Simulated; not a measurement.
# Is the response still linear at 0.3 V/Å? alpha-Ga2Se3 ferroelectric layer 4 layers, AB

The dipole of a slab grows in proportion to a weak field along its normal. Does the weak-field slope carry to a strong field?

Set-up. Plane waves with PAW datasets (the program's set soft_2), PBE-D3(BJ); atoms held at their relaxed places, 18 Å of vacuum, dipole correction, cell area 12.44 Å², 12×12 k-points, smearing 0.02585 eV. Without field the slab has no gap over 0.05 eV.

```
  run  field (V/Å)  dipole (e·Å)
run 1        −0.10      −0.40278
run 2         0.00      −0.15257
run 3         0.10       0.09778
run 4         0.30             ?
```

**Question.** What value belongs in the row marked “?”, and how far can the other rows tell?

A least-squares line through the 3 rows shown has slope 2.502800 and intercept −0.152523; no row lies more than 0.00005 e·Å off it. A perfect conductor with that slope would be 180.95 × 2.50280 / 12.44 = 36.41 Å thick. At 0.30 it gives 2.502800 × 0.30 + (−0.152523) = 0.59832 e·Å, beyond the rows fitted. Rounding and scatter of the rows alone allow about ±0.00014 e·Å there.

The run itself gives 0.59912 e·Å: a miss of +0.00080 e·Å. That is under 1 % of the induced dipole, so the response is still linear.

**Limits.** Ions are held, so this is the electronic response. Of the series that stay linear within 1 %, this collection keeps about one in seven, and it keeps all that bend. In the strongest field, at least, the program warns that the far vacuum lies low against the Fermi level, so charge may spill into it, by an amount that depends on the cell's height. With a small gap or none the response hangs on mesh and smearing, which were not varied here.

Wall times in the study that this comes from, which may hold more runs than are used here (PBE-D3(BJ), Ga2Se3, 20 atoms, k-mesh 12×12×1, cutoff 420 eV), all on 4 threads of Arm Neoverse V2, shared host:

| run | runs | wall time |
| --- | --- | --- |
| cell relaxation | 1 | 36 min |
| SCF, bands and DOS | 1 | 4.8 min |
| SCF and bands | 4 | 4.5 to 4.7 min each |

[Logs are printed without paths, hosts, clocks, repeated set-up lines and the standing remarks that a program may print on its own settings, such as how far it seeks lower states.]
